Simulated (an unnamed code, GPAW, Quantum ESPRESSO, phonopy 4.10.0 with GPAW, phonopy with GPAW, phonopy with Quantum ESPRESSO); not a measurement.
# Rb3TeBr (Pm-3m): converging finite-displacement phonons, part 2 of 2

Which setting is enough for the force constants of Rb3TeBr (Pm-3m)?

Quantum ESPRESSO 7.5; DFT PBE, scalar-relativistic, plane waves, JTH PAW pseudopotentials (first level; the others are named where they enter).

So far, highest optical zone-centre mode (no LO-TO term) (cm⁻¹): step 5 (force constants by phonopy, Quantum ESPRESSO PBE (own cell)) 122; step 7 (force constants by phonopy, k mesh 5×5×5, PBE, phonopy 4.10.0 with GPAW) 119; step 10 (force constants by phonopy, k mesh 1×1×1, PBE, phonopy 4.10.0 with GPAW) 111; step 13 (from forces to phonons, k mesh 2×2×2, PBE, phonopy 4.10.0 with GPAW) 118; step 16 (from forces to phonons, k mesh 3×3×3, PBE, phonopy 4.10.0 with GPAW) 119.

The structure was built from a prototype and need not be the compound's stable phase.

## 18. Displaced cells, k mesh 4×4×4

Input file forces.py:

```python
import os
import numpy as np
from ase.io import read, write
from gpaw import GPAW, PW, FermiDirac
from glob import glob
from ase.parallel import parprint, world

def calculator(label):
    return GPAW(mode=PW(500), xc='PBE', kpts={'size': (4, 4, 4), 'gamma': True}, occupations=FermiDirac(0.01),
                convergence={'forces': 1e-4, 'density': 1e-7}, maxiter=200, txt=label + '.txt')

forces = []
for name in sorted(glob('POSCAR-*')):
    atoms = read(name, format='vasp')
    atoms.calc = calculator(name.replace('POSCAR', 'disp'))
    forces.append(atoms.get_forces())
    parprint(name, 'energy', round(atoms.get_potential_energy(), 6), 'eV  largest force', round(float(abs(forces[-1]).max()), 5), 'eV/A', flush=True)
if world.rank == 0:
    np.save('forces.npy', np.array(forces))
```

Input file POSCAR:

```
Br Te Rb
 1.0000000000000000
     6.9424413000000014    0.0000000000000000    0.0000000000000000
     0.0000000000000000    6.9424413000000014    0.0000000000000000
     0.0000000000000000    0.0000000000000000    6.9424413000000014
 Br  Te  Rb 
   1   1   3
Direct
  0.0000000000000000  0.0000000000000000  0.0000000000000000
  0.4999999999999999  0.4999999999999999  0.4999999999999999
  0.4999999999999999  0.4999999999999999  0.0000000000000000
  0.4999999999999999  0.0000000000000000  0.4999999999999999
  0.0000000000000000  0.4999999999999999  0.4999999999999999
```

Input file displace.py:

```python
import phonopy
from phonopy.interface.calculator import read_crystal_structure, write_supercells_with_displacements

cell, info = read_crystal_structure('POSCAR', interface_mode='vasp')
ph = phonopy.Phonopy(cell, supercell_matrix=[1, 1, 1], primitive_matrix='P')
ph.generate_displacements(distance=0.02)
write_supercells_with_displacements('vasp', ph.supercell, ph.supercells_with_displacements)
ph.save('phonopy_disp.yaml')
print(len(ph.supercells_with_displacements), 'displaced supercells of', len(ph.supercell), 'atoms')
```

On the command line:

```bash
$ python displace.py
$ mpirun -n 2 gpaw python forces.py
```

The largest force components lie between 0.0056 and 0.053 eV/Å.

## 19. From forces to phonons, k mesh 4×4×4

Input file phonons.py:

```python
import numpy as np
import phonopy

ph = phonopy.load('phonopy_disp.yaml', produce_fc=False, is_nac=False)
f = np.load('forces.npy')
ph.forces = f - f.mean(axis=1, keepdims=True)
ph.produce_force_constants()
ph.symmetrize_force_constants()
ph.run_qpoints([[0, 0, 0]])
print('THz', np.round(ph.qpoints.frequencies[0], 3))
ph.set_irreps([0, 0, 0], degeneracy_tolerance=0.05)
ph.show_irreps()
```

On the command line:

```bash
$ python phonons.py
```

The highest optical mode goes from 121.6 cm⁻¹ in the first run to 119.3 cm⁻¹ in the same cell.

## 20. Side by side: Quantum ESPRESSO PBE JTH PAW 40 (own cell) and GPAW PBE 500, k 4x4x4

Worked out from the results:

| Property | Result |
| --- | --- |
| root-mean-square difference | 4.43 cm⁻¹ |
| largest difference | 7.17 cm⁻¹ |

Optical modes, paired by symmetry label. Frequencies side by side, by row:

```
q (reciprocal lattice)  mode  Quantum ESPRESSO PBE JTH PAW 40 (own cell) (cm⁻¹)  GPAW PBE 500, k 4x4x4 (cm⁻¹)
                 0 0 0     1                                             -49.46                        -42.29
                 0 0 0     2                                             -49.46                        -42.29
                 0 0 0     3                                             -49.46                        -42.29
                 0 0 0     4                                             -18.83                        -23.54
                 0 0 0     5                                             -18.83                        -23.54
                 0 0 0     6                                             -18.83                        -23.54
                 0 0 0    10                                              43.18                         43.22
                 0 0 0    11                                              43.18                         43.22
                 0 0 0    12                                              43.18                         43.22
                 0 0 0    13                                              121.6                         119.3
                 0 0 0    14                                              121.6                         119.3
                 0 0 0    15                                              121.6                         119.3
```

The largest difference on the solved modes is 7.2 cm⁻¹, 5.9 % of the first level's highest frequency, on a mode that goes from 49i to 42i cm⁻¹.

## 21. All levels side by side

Results are set side by side.

Optical modes at the zone centre, no LO-TO term. Levels:

```
                                     level  volume (Å³/atom)  highest (cm⁻¹)  median (cm⁻¹)  lowest optical (cm⁻¹)  imaginary modes
Quantum ESPRESSO PBE JTH PAW 40 (own cell)             66.92           121.6           12.2                  -49.5                6
                     GPAW PBE 500, k 5x5x5             66.92           119.4            9.9                  -42.3                6
                     GPAW PBE 500, k 1x1x1             66.92           110.6          -48.2                    -84                9
                     GPAW PBE 500, k 2x2x2             66.92           118.5            5.4                  -43.9                6
                     GPAW PBE 500, k 3x3x3             66.92           119.2            9.4                  -42.4                6
                     GPAW PBE 500, k 4x4x4             66.92           119.3            9.8                  -42.3                6
```

The highest mode spans 110.6 to 121.6 cm⁻¹ over the rows.

## 22. Results

| Property | Result |
| --- | --- |
| space group after relaxation | Pm-3m |
| highest and lowest optical mode, Quantum ESPRESSO PBE JTH PAW 40 (own cell) | 122 and -50 cm⁻¹ |
| highest and lowest optical mode, GPAW PBE 500, k 5x5x5 | 119 and -42 cm⁻¹ |
| highest and lowest optical mode, GPAW PBE 500, k 1x1x1 | 111 and -84 cm⁻¹ |
| highest and lowest optical mode, GPAW PBE 500, k 2x2x2 | 118 and -44 cm⁻¹ |
| highest and lowest optical mode, GPAW PBE 500, k 3x3x3 | 119 and -42 cm⁻¹ |
| highest and lowest optical mode, GPAW PBE 500, k 4x4x4 | 119 and -42 cm⁻¹ |
| highest optical zone-centre mode (no LO-TO term) (first level) | 121.6 cm⁻¹ |

Beside k 5x5x5, k 3x3x3 and k 4x4x4 hold all modes within the tolerance of 1 cm⁻¹, while k 1x1x1 moves one by 71.5 cm⁻¹. Against the plane-wave reference k 5x5x5 misses by 3.6 % of its highest frequency (root mean square), an offset that the series doesn't resolve (program, basis, potentials). With Quantum ESPRESSO PBE the optical modes of Rb3TeBr at the zone centre run from 49i to 122 cm⁻¹, so the structure is a saddle point at this level. Without the LO-TO term the highest polar mode is the transverse one. Every level has imaginary modes at the zone centre, so this structure is a saddle point. All members share one cell. These are harmonic frequencies at zero temperature: anharmonic shifts and linewidths and thermal expansion are left out. Spin-orbit coupling is left out, which can matter for the heavy elements here. The structure is a hypothetical one, built on a prototype.

[Host names and launcher messages were left out of these logs when they were recorded.]

[Logs are printed without paths, hosts, clocks, repeated set-up lines and the standing remarks that a program may print on its own settings, such as how far it seeks lower states.]

[Hosts, paths, dates, database ids (printed as entryN), source tags and the programs' standing remarks are cut or masked in the printed files.]
